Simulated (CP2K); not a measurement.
# Core excitations of aminoacetaldehyde, part 2 of 3

Where do the core excitations of aminoacetaldehyde lie (O K and C K edges), and which settings decide that?

CP2K 2026.2; core excitations of aminoacetaldehyde by linear-response TDDFT with core-valence separation.

So far. Step 2 (Geometry): The optimisation converged. Bond lengths (Å): N1–C2 1.453, C2–C3 1.517, C3–O4 1.220, N–H 1.022, C–H 1.105 to 1.120. Step 4 (GW2X correction, O K edge): Against PBEh(45%) in aug-cc-pVDZ, the leading line moves by +5.00 eV, to 531.48 eV.

## 5. C K edge, PBEh(45%), aug-cc-pVDZ

Level of this step: core excitations by linear-response TDDFT with core-valence separation, all-electron GAPW, PBEh(45%) (CP2K).

One atom of each bonding pattern is excited: C2 (bonded to C, N and 2 H) and C3 (bonded to C, O and H).

File run.inp:

```
&GLOBAL
  PROJECT mol
  RUN_TYPE ENERGY
  PRINT_LEVEL LOW
  PREFERRED_DIAG_LIBRARY SCALAPACK
&END GLOBAL
&FORCE_EVAL
  &DFT
    BASIS_SET_FILE_NAME EMSL_BASIS_SETS
    POTENTIAL_FILE_NAME POTENTIAL
    AUTO_BASIS RI_XAS MEDIUM
    CHARGE 0
    &MGRID
      CUTOFF 300
      REL_CUTOFF 50
      NGRIDS 5
    &END MGRID
    &QS
      METHOD GAPW
    &END QS
    &POISSON
      PERIODIC NONE
      PSOLVER WAVELET
    &END POISSON
    &SCF
      SCF_GUESS RESTART
      EPS_SCF 1.0E-07
      MAX_SCF 60
    &END SCF
    &XC
      &XC_FUNCTIONAL
        &HYB_GGA_XC_PBEH
          _BETA 0.45
        &END HYB_GGA_XC_PBEH
      &END XC_FUNCTIONAL
      &HF
        FRACTION 0.45
        &MEMORY
          MAX_MEMORY 4800
        &END MEMORY
      &END HF
    &END XC
    &XAS_TDP
      &DONOR_STATES
        DEFINE_EXCITED BY_INDEX
        ATOM_LIST 2 3
        STATE_TYPES 1s 1s
        N_SEARCH 4
        LOCALIZE
      &END DONOR_STATES
      TAMM_DANCOFF T
      N_EXCITED 30
      GRID C 150 200
      &KERNEL
        RI_REGION 3
        &XC_FUNCTIONAL
          &HYB_GGA_XC_PBEH
            _BETA 0.45
          &END HYB_GGA_XC_PBEH
        &END XC_FUNCTIONAL
        &EXACT_EXCHANGE
          FRACTION 0.45
        &END EXACT_EXCHANGE
      &END KERNEL
    &END XAS_TDP
    &LOCALIZE
    &END LOCALIZE
  &END DFT
  &SUBSYS
    &CELL
      ABC 11 11 11
      PERIODIC NONE
    &END CELL
    &TOPOLOGY
      &CENTER_COORDINATES
      &END CENTER_COORDINATES
    &END TOPOLOGY
    &COORD
      N     1.103170   -0.337617    0.752007
      C     0.382311    0.033265   -0.454332
      C    -1.113600    0.237403   -0.304896
      O    -1.700054    0.123019    0.759056
      H     0.962171    0.381300    1.464807
      H     0.692989   -1.186716    1.146422
      H     0.800263    0.964239   -0.878831
      H     0.540956   -0.722695   -1.244476
      H    -1.668205    0.507803   -1.239757
    &END COORD
    &KIND N
      BASIS_SET aug-cc-pVDZ
      POTENTIAL ALL
    &END KIND
    &KIND C
      BASIS_SET aug-cc-pVDZ
      POTENTIAL ALL
    &END KIND
    &KIND O
      BASIS_SET aug-cc-pVDZ
      POTENTIAL ALL
    &END KIND
    &KIND H
      BASIS_SET aug-cc-pVDZ
      POTENTIAL ALL
    &END KIND
  &END SUBSYS
&END FORCE_EVAL
```

Started as:

```console
OMP_NUM_THREADS=2 cp2k.psmp -i run.inp -o run.out
```

Numbers of over 12 decimals in the logs are rounded to 6 here.

The program printed:

```text
 [... SCF ...]
 Total energy:                                              -208.982619
 [...]
  # Start of calculations for donor state of type 1s for atom   2 of kind C
    The following localized MO(s) have been associated with the donor state(s)
    based on the overlap with the components of a minimal STO basis:
                                             Spin   MO index     overlap(sum)
                                                1          4          0.99267
[...]
Mulliken population analysis retricted to the associated MO(s) yields:
                                                  Spin  MO index     charge
                                                     1         3      0.995
    Calculations done:
    First singlet XAS excitation energy (eV):                281.556019
  !===========================================================================!
  !     End of TDDFPT driven X-rays absorption spectroscopy calculations      !
  !===========================================================================!
 ENERGY| Total FORCE_EVAL ( QS ) energy [hartree]           -208.982619
```

It took 17 s on 2 threads of Arm Neoverse V1, shared host; peak memory 1.2 GiB.

137 basis functions. The leading line of an atom is its first one with 35 % of the strongest within 2.5 eV of its lowest line over the strength cut. The first lines with a strength over 0.0015, states within 0.01 eV together:

```
                       atom  energy (eV)  states  strength, one atom
C2 (bonded to C, N and 2 H)       284.67       1              0.0151
                                  285.34       1              0.0267
                                  285.51       1              0.0064
                                  287.05       1              0.0028
                                  287.23       1              0.0064
                                  287.58       1              0.0106
                                  287.86       1              0.0138
  C3 (bonded to C, O and H)       281.56       1              0.0701
                                  286.42       1              0.0148
                                  287.13       1              0.0026
                                  287.80       1              0.0022
                                  289.00       1              0.0035
                                  289.17       2              0.0062
                                  289.58       1              0.0063
```

On this uncorrected scale the thresholds (GW2X ionisation energy less its shift, from the run below) lie at C2 287.1 and C3 288.7 eV; lines above them are discretised continuum.

Broadened with Gaussians of full width 0.5 eV, alike atoms added (oscillator strength per eV; rows of zeros left out):

| E (eV) | sum | C2 | C3 |
| --- | --- | --- | --- |
| 281.00 | 0.004 | 0.000 | 0.004 |
| 281.25 | 0.047 | 0.000 | 0.047 |
| 281.50 | 0.127 | 0.000 | 0.127 |
| 281.75 | 0.087 | 0.000 | 0.087 |
| 282.00 | 0.015 | 0.000 | 0.015 |
| 282.25 | 0.001 | 0.000 | 0.001 |
| 284.25 | 0.004 | 0.004 | 0.000 |
| 284.50 | 0.021 | 0.021 | 0.000 |
| 284.75 | 0.027 | 0.027 | 0.000 |
| 285.00 | 0.023 | 0.023 | 0.000 |
| 285.25 | 0.052 | 0.052 | 0.000 |
| 285.50 | 0.049 | 0.049 | 0.000 |
| 285.75 | 0.014 | 0.014 | 0.000 |
| 286.00 | 0.005 | 0.001 | 0.004 |
| 286.25 | 0.020 | 0.000 | 0.020 |
| 286.50 | 0.026 | 0.001 | 0.026 |
| 286.75 | 0.013 | 0.004 | 0.009 |
| 287.00 | 0.019 | 0.015 | 0.005 |
| 287.25 | 0.028 | 0.023 | 0.005 |
| 287.50 | 0.038 | 0.033 | 0.005 |
| 287.75 | 0.058 | 0.052 | 0.006 |
| 288.00 | 0.062 | 0.059 | 0.003 |
| 288.25 | 0.047 | 0.046 | 0.001 |
| 288.50 | 0.027 | 0.025 | 0.002 |
| 288.75 | 0.016 | 0.010 | 0.006 |
| 289.00 | 0.029 | 0.013 | 0.015 |
| 289.25 | 0.056 | 0.038 | 0.018 |
| 289.50 | 0.061 | 0.046 | 0.015 |
| 289.75 | 0.042 | 0.031 | 0.011 |
| 290.00 | 0.024 | 0.018 | 0.006 |
| 290.25 | 0.012 | 0.007 | 0.005 |
| 290.50 | 0.011 | 0.002 | 0.008 |
| 290.75 | 0.019 | 0.003 | 0.016 |
| 291.00 | 0.038 | 0.004 | 0.034 |
| 291.25 | 0.047 | 0.005 | 0.041 |
| 291.50 | 0.046 | 0.007 | 0.039 |
| 291.75 | 0.035 | 0.012 | 0.023 |
| 292.00 | 0.036 | 0.014 | 0.023 |
| 292.25 | 0.039 | 0.015 | 0.024 |
| 292.50 | 0.019 | 0.012 | 0.008 |
| 292.75 | 0.006 | 0.003 | 0.003 |
| 293.00 | 0.008 | 0.005 | 0.003 |
| 293.25 | 0.015 | 0.012 | 0.003 |
| 293.50 | 0.032 | 0.027 | 0.004 |
| 293.75 | 0.035 | 0.033 | 0.003 |

## 6. GW2X correction, C K edge

Changed: GW2X switched on. The orbitals of the earlier run with this functional and basis are copied in, so most of the SCF is skipped.

Changes to run.inp since step 5:

```diff
@@ -64,2 +64,4 @@
       &END KERNEL
+      &GW2X
+      &END GW2X
     &END XAS_TDP
```

The program printed:

```text
 [... SCF ...]
 Total energy:                                              -208.982619
 [...]
  # Start of calculations for donor state of type 1s for atom   2 of kind C
    The following localized MO(s) have been associated with the donor state(s)
    based on the overlap with the components of a minimal STO basis:
                                             Spin   MO index     overlap(sum)
                                                1          4          0.99267
[...]
3                        0.007242
      Final GW2X shift for this donor MO (eV):   6.931717
    Calculations done:
    First singlet XAS excitation energy (eV):                288.487736
    Ionization potentials for XPS (GW2X):                    295.618605
  !===========================================================================!
  !     End of TDDFPT driven X-rays absorption spectroscopy calculations      !
  !===========================================================================!
 ENERGY| Total FORCE_EVAL ( QS ) energy [hartree]           -207.962115
```

Elapsed: 18 s, on 2 threads; peak memory 1.2 GiB; 30 s of CPU time.

The closing ENERGY line (-207.962 Ha) differs from the SCF total energy (-208.983 Ha); it is printed after the GW2X step and isn't used here.

Against PBEh(45%) in aug-cc-pVDZ, the leading lines move by +6.28 eV (C2, to 290.95) and +6.93 eV (C3, to 288.49).

```
atom  GW2X shift (eV)  core ionisation energy (eV)  leading line (eV)  term value (eV)
  C2             6.28                       293.43             290.95             2.48
  C3             6.93                       295.62             288.49             7.13
```

## 7. Another functional, O K edge

Changed: functional from PBEh(45%) to PBE0.

File run.inp:

```
&GLOBAL
  PROJECT mol
  RUN_TYPE ENERGY
  PRINT_LEVEL LOW
  PREFERRED_DIAG_LIBRARY SCALAPACK
&END GLOBAL
&FORCE_EVAL
  &DFT
    BASIS_SET_FILE_NAME EMSL_BASIS_SETS
    POTENTIAL_FILE_NAME POTENTIAL
    AUTO_BASIS RI_XAS MEDIUM
    CHARGE 0
    &MGRID
      CUTOFF 300
      REL_CUTOFF 50
      NGRIDS 5
    &END MGRID
    &QS
      METHOD GAPW
    &END QS
    &POISSON
      PERIODIC NONE
      PSOLVER WAVELET
    &END POISSON
    &SCF
      SCF_GUESS ATOMIC
      EPS_SCF 1.0E-07
      MAX_SCF 60
    &END SCF
    &XC
      &XC_FUNCTIONAL
        &HYB_GGA_XC_PBEH
        &END HYB_GGA_XC_PBEH
      &END XC_FUNCTIONAL
      &HF
        FRACTION 0.25
        &MEMORY
          MAX_MEMORY 4800
        &END MEMORY
      &END HF
    &END XC
    &XAS_TDP
      &DONOR_STATES
        DEFINE_EXCITED BY_INDEX
        ATOM_LIST 4
        STATE_TYPES 1s
        N_SEARCH 4
        LOCALIZE
      &END DONOR_STATES
      TAMM_DANCOFF T
      N_EXCITED 30
      GRID O 150 200
      &KERNEL
        RI_REGION 3
        &XC_FUNCTIONAL
          &HYB_GGA_XC_PBEH
          &END HYB_GGA_XC_PBEH
        &END XC_FUNCTIONAL
        &EXACT_EXCHANGE
          FRACTION 0.25
        &END EXACT_EXCHANGE
      &END KERNEL
    &END XAS_TDP
    &LOCALIZE
    &END LOCALIZE
  &END DFT
  &SUBSYS
    &CELL
      ABC 11 11 11
      PERIODIC NONE
    &END CELL
    &TOPOLOGY
      &CENTER_COORDINATES
      &END CENTER_COORDINATES
    &END TOPOLOGY
    &COORD
      N     1.103170   -0.337617    0.752007
      C     0.382311    0.033265   -0.454332
      C    -1.113600    0.237403   -0.304896
      O    -1.700054    0.123019    0.759056
      H     0.962171    0.381300    1.464807
      H     0.692989   -1.186716    1.146422
      H     0.800263    0.964239   -0.878831
      H     0.540956   -0.722695   -1.244476
      H    -1.668205    0.507803   -1.239757
    &END COORD
    &KIND N
      BASIS_SET aug-cc-pVDZ
      POTENTIAL ALL
    &END KIND
    &KIND C
      BASIS_SET aug-cc-pVDZ
      POTENTIAL ALL
    &END KIND
    &KIND O
      BASIS_SET aug-cc-pVDZ
      POTENTIAL ALL
    &END KIND
    &KIND H
      BASIS_SET aug-cc-pVDZ
      POTENTIAL ALL
    &END KIND
  &END SUBSYS
&END FORCE_EVAL
```

The program printed:

```text
 [... SCF ...]
 Total energy:                                              -208.970929
 [...]
  # Start of calculations for donor state of type 1s for atom   4 of kind O
    The following localized MO(s) have been associated with the donor state(s)
    based on the overlap with the components of a minimal STO basis:
                                             Spin   MO index     overlap(sum)
                                                1          1          0.99560
    The next best overlap for spin 1 is 0.00000 for MO with index    1
    Mulliken population analysis retricted to the associated MO(s) yields:
                                                  Spin  MO index     charge
                                                     1         1      0.996
    Calculations done:
    First singlet XAS excitation energy (eV):                518.945711
  !===========================================================================!
  !     End of TDDFPT driven X-rays absorption spectroscopy calculations      !
  !===========================================================================!
 ENERGY| Total FORCE_EVAL ( QS ) energy [hartree]           -208.970929
```

The job ended after 36 s (2 threads; peak memory 1.3 GiB; 63 s of CPU time).

Against PBEh(45%) in aug-cc-pVDZ, the leading line moves by -7.53 eV, to 518.95 eV; the strength of O4's goes from 0.0463 to 0.0393. The next line of O4 over the strength cut lies 6.28 eV higher, against 6.14.

## 8. Another functional, C K edge

Changed: functional from PBEh(45%) to PBE0. The orbitals of the earlier run with this functional and basis are copied in, so most of the SCF is skipped.

Changes to run.inp since step 5:

```diff
@@ -32,3 +32,2 @@
         &HYB_GGA_XC_PBEH
-          _BETA 0.45
         &END HYB_GGA_XC_PBEH
@@ -36,3 +35,3 @@
       &HF
-        FRACTION 0.45
+        FRACTION 0.25
         &MEMORY
@@ -57,3 +56,2 @@
           &HYB_GGA_XC_PBEH
-            _BETA 0.45
           &END HYB_GGA_XC_PBEH
@@ -61,3 +59,3 @@
         &EXACT_EXCHANGE
-          FRACTION 0.45
+          FRACTION 0.25
         &END EXACT_EXCHANGE
```

The program printed:

```text
 [... SCF ...]
 Total energy:                                              -208.970929
 [...]
  # Start of calculations for donor state of type 1s for atom   2 of kind C
    The following localized MO(s) have been associated with the donor state(s)
    based on the overlap with the components of a minimal STO basis:
                                             Spin   MO index     overlap(sum)
                                                1          4          0.99140
[...]
Mulliken population analysis retricted to the associated MO(s) yields:
                                                  Spin  MO index     charge
                                                     1         3      0.994
    Calculations done:
    First singlet XAS excitation energy (eV):                276.554054
  !===========================================================================!
  !     End of TDDFPT driven X-rays absorption spectroscopy calculations      !
  !===========================================================================!
 ENERGY| Total FORCE_EVAL ( QS ) energy [hartree]           -208.970929
```

The job ended after 18 s (2 threads; peak memory 1.2 GiB; 29 s of CPU time).

Against PBEh(45%) in aug-cc-pVDZ, the leading lines move by -6.42 eV (C2, to 278.25) and -5.01 eV (C3, to 276.55); the strength of C2's goes from 0.0151 to 0.0074. The next line of C2 over the strength cut lies 0.58 eV higher, against 0.67.

(Continued in part 3 of 3.)

[Banner, clock and machine lines of the logs are left out without a mark of their own.]

[Logs are printed without paths, hosts, clocks, repeated set-up lines and the standing remarks that a program may print on its own settings, such as how far it seeks lower states.]

[Hosts, paths, dates, database ids (printed as entryN), source tags and the programs' standing remarks are cut or masked in the printed files.]
